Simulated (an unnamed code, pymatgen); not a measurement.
**Powder indexing, worked**

A single-phase powder gives the lines below with neutrons of λ = 1.225 Å. It contains Tl, Pd, Br and F. Its calculated density is 7.30 g/cm³.

Simulated with pymatgen: kinematic powder neutron diffraction, constant wavelength, bound coherent scattering lengths of natural elements, Lorentz factor 1/(sin² θ cos θ), nuclear scattering alone; isotropic B of 0.61 Å² (Tl), 0.73 Å² (Pd), 0.95 Å² (Br) and 1.28 Å² (F). Listed are lines of intensity 0.1 or more between 2° and 30°.

```tsv
2θ (°)	I
13.624	56.4
16.201	13.2
21.224	38.9
21.231	39.0
22.989	23.0
22.989	23.0
26.813	50.0
26.818	100.0
26.824	50.0
27.445	62.3
```

Q: What are the crystal system, the lattice parameters and the possible space groups?

The lines index on monoclinic axes, where 1/d² = h²a*² + k²b*² + l²c*² + 2hl a*c* cos β*. Least squares over the listed lines gives a*² = 0.026463, b*² = 0.026462, c*² = 0.037500 and 2a*c* cos β* = 0.000029 Å⁻².

```
2θ (°)  1/d² obs     hkl  1/d² calc
13.624   0.03750     001    0.03750
16.201   0.05293     110    0.05293
21.224   0.09040  1 1 -1    0.09040
21.231   0.09046     111    0.09046
22.989   0.10585     020    0.10585
22.989   0.10585     200    0.10585
26.813   0.14330  2 0 -1    0.14329
26.818   0.14335     021    0.14335
26.824   0.14341     201    0.14341
27.445   0.15000     002    0.15000
```

Cell: a = 6.1472 Å, b = 6.1473 Å, c = 5.1639 Å, β = 90.03°; volume 195.1 Å³. Other choices of a and c in the same plane describe the same lattice.

All indices obey h+k=2n, so the lattice is C-centred (C). The space group sets no further condition on zones or rows. Absences alone leave C2, Cm and C2/m; intensities must choose among them.

The cell's mass is ρV/1.6605 = 857 u, which 2 × TlPdBrF2 (428.70 u each) matches.

The pattern was computed from this structure, TlPdBrF2, Cm (no. 8):

| site | atom | x | y | z |
| --- | --- | --- | --- | --- |
| 2a | Tl | 0.5050 | 1/2 | 0.8625 |
| 2a | Pd | 0.5049 | 0 | 0.5296 |
| 2a | Br | 0.5050 | 0 | 0.0386 |
| 4b | F | 0.2549 | 3/4 | 0.5323 |

A made-up structure: cell and coordinates come from a PBEsol relaxation of a made-up starting structure.

Run times and hardware (TlPdBrF2), all on 4 threads of Arm Neoverse V2, shared host:

| program | run | level | atoms | k-mesh | cutoff | wall time |
| --- | --- | --- | --- | --- | --- | --- |
| pymatgen | neutron powder pattern | – | – | – | – | 1.2 s |
| unnamed code | cell relaxation | PBEsol | 5 | 6×6×6 | 420 eV | 79 s |

[Logs are printed without paths, hosts, clocks, repeated set-up lines and the standing remarks that a program may print on its own settings, such as how far it seeks lower states.]

[A formula made up here can match a known compound.]
